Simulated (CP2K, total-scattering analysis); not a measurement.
**CaF2: neutron diffraction with isotope substitution**

Two samples of CaF2 (Ca 33.3, F 66.7 atom %; 300 K, fixed volume; ρ₀ = 0.0583 Å⁻³) differ only in the isotope of Ca: 40Ca (b = 4.78 fm) and 44Ca (b = 1.42 fm). Other lengths: F 5.654 fm. The data are simulated by ab initio molecular dynamics with CP2K (PBE-D3(BJ), Gaussian and plane waves, DZVP-MOLOPT-SR basis, GTH potentials, 400 Ry, CSVR thermostat, no spin, fixed volume). The average runs over 1.17 ps of 72 atoms, so shells between rare elements are rough. Mean temperature 298 K, largest m.s.d. 0.29 Å², energy drift -2 meV an atom (last third less first, no steady trend); the first quarter of the run is discarded. Preparation: a classical melt of ZrO2 with the elements renamed and the cell rescaled, then 0.2 ps at 2010 K with a cheaper basis (mean temperature of the first stage 2069 K), too short to forget the start in full. So short a stretch relaxes bonds and nearest shells but still remembers its start. It is rigid on the time of the run. A cell quenched within picoseconds keeps more over- and under-coordinated atoms than a real glass or film, so this is a model of such a quench. The partials come from the cell's reciprocal vectors below 4 Å⁻¹ and from g(r) above; absorption, incoherent and inelastic scattering are left out. F(Q) = Σ ci cj bi bj (Sij − 1), in barn per steradian and atom:

```
Q (Å⁻¹)    40Ca    44Ca  difference
    0.6  -0.267  -0.207      -0.060
    0.9  -0.254  -0.200      -0.053
    1.2  -0.234  -0.193      -0.041
    1.5  -0.201  -0.185      -0.016
    1.8  -0.178  -0.169      -0.008
    2.1  -0.164   0.010      -0.175
    2.4   0.012   0.113      -0.101
    2.7   0.072   0.073      -0.001
    3.0   0.105   0.033       0.071
    3.3   0.084  -0.006       0.091
    3.6   0.037  -0.027       0.065
    3.9  -0.021  -0.040       0.019
    4.2  -0.031  -0.003      -0.028
    4.5  -0.040   0.022      -0.062
    4.8  -0.048   0.011      -0.059
    5.1  -0.031  -0.009      -0.022
    5.4   0.003  -0.011       0.015
    5.7   0.026  -0.003       0.029
    6.0   0.035   0.005       0.030
    6.3   0.036   0.009       0.027
    6.6   0.021   0.008       0.013
    6.9  -0.006   0.004      -0.010
    7.2  -0.027  -0.001      -0.026
    7.5  -0.033  -0.007      -0.026
    7.8  -0.028  -0.013      -0.015
    8.1  -0.009  -0.009       0.000
    8.4   0.016   0.003       0.013
    8.7   0.030   0.011       0.020
    9.0   0.027   0.009       0.018
    9.3   0.012   0.005       0.007
    9.6  -0.005   0.001      -0.006
    9.9  -0.018  -0.004      -0.014
   10.2  -0.023  -0.008      -0.014
   10.5  -0.015  -0.007      -0.009
   10.8  -0.002  -0.001      -0.001
```

The first difference in real space, ΔG(r), in barn (from the pair functions, so without the broadening of a finite Q range):

first difference G(r), r (Å) and value: 1.62 -0.107, 1.70 -0.107, 1.78 -0.107, 1.86 -0.107, 1.94 -0.107, 2.02 -0.106, 2.10 -0.058, 2.18 0.192, 2.26 0.514, 2.34 0.490, 2.42 0.273, 2.50 0.095, 2.58 0.009, 2.66 -0.027, 2.74 -0.061, 2.82 -0.077, 2.90 -0.086, 2.98 -0.087, 3.06 -0.089, 3.14 -0.088, 3.22 -0.084, 3.30 -0.080, 3.38 -0.073, 3.46 -0.065, 3.54 -0.048, 3.62 -0.029, 3.70 -0.007, 3.78 0.000, 3.86 0.004, 3.94 0.007, 4.02 0.010, 4.10 0.012, 4.18 0.018, 4.26 0.021, 4.34 0.019, 4.42 0.017, 4.50 0.014, 4.58 0.016, 4.66 0.025, 4.74 0.029, 4.82 0.033

Q: What does the difference say of the neighbours of Ca?

Pairs without Ca cancel. ΔG(r) = Σ W [g(r) − 1] with W = 2 c(Ca) c(j) b(j) Δb, and c(Ca)² (b₁² − b₂²) for Ca–Ca: Ca–Ca 0.0232, Ca–F 0.0844 barn. At small r, ΔG → −ΣW = -0.108; in this finite cell the Ca–Ca term carries (N − 1)/N with N = 24 atoms of Ca, which gives -0.107.

The first feature, at 2.29 Å, is Ca–F. n = 4πρ₀ c(F)/W ∫ r² [ΔG − ΔG(0)] dr up to 3.08 Å gives 6.4 F around each Ca; the coordinates give 6.43 up to 3.08 Å.

Shells of Ca from the coordinates: Ca–F at 2.29 Å, 6.4 neighbours to 3.08 Å; Ca–Ca at 3.74 Å, 11.2 neighbours to 5.16 Å, a soft count (first peaks with a usable minimum only).

Wall times in the study that this comes from, which may hold more runs than are used here (CP2K, dynamics, PBE-D3(BJ), CaF2, 72 atoms), all on 4 MPI ranks of Arm Neoverse V1, shared host:

| basis | wall time |
| --- | --- |
| SZV | 14 min |
| DZVP | 2.1 h |

[Logs are printed without paths, hosts, clocks, repeated set-up lines and the standing remarks that a program may print on its own settings, such as how far it seeks lower states.]
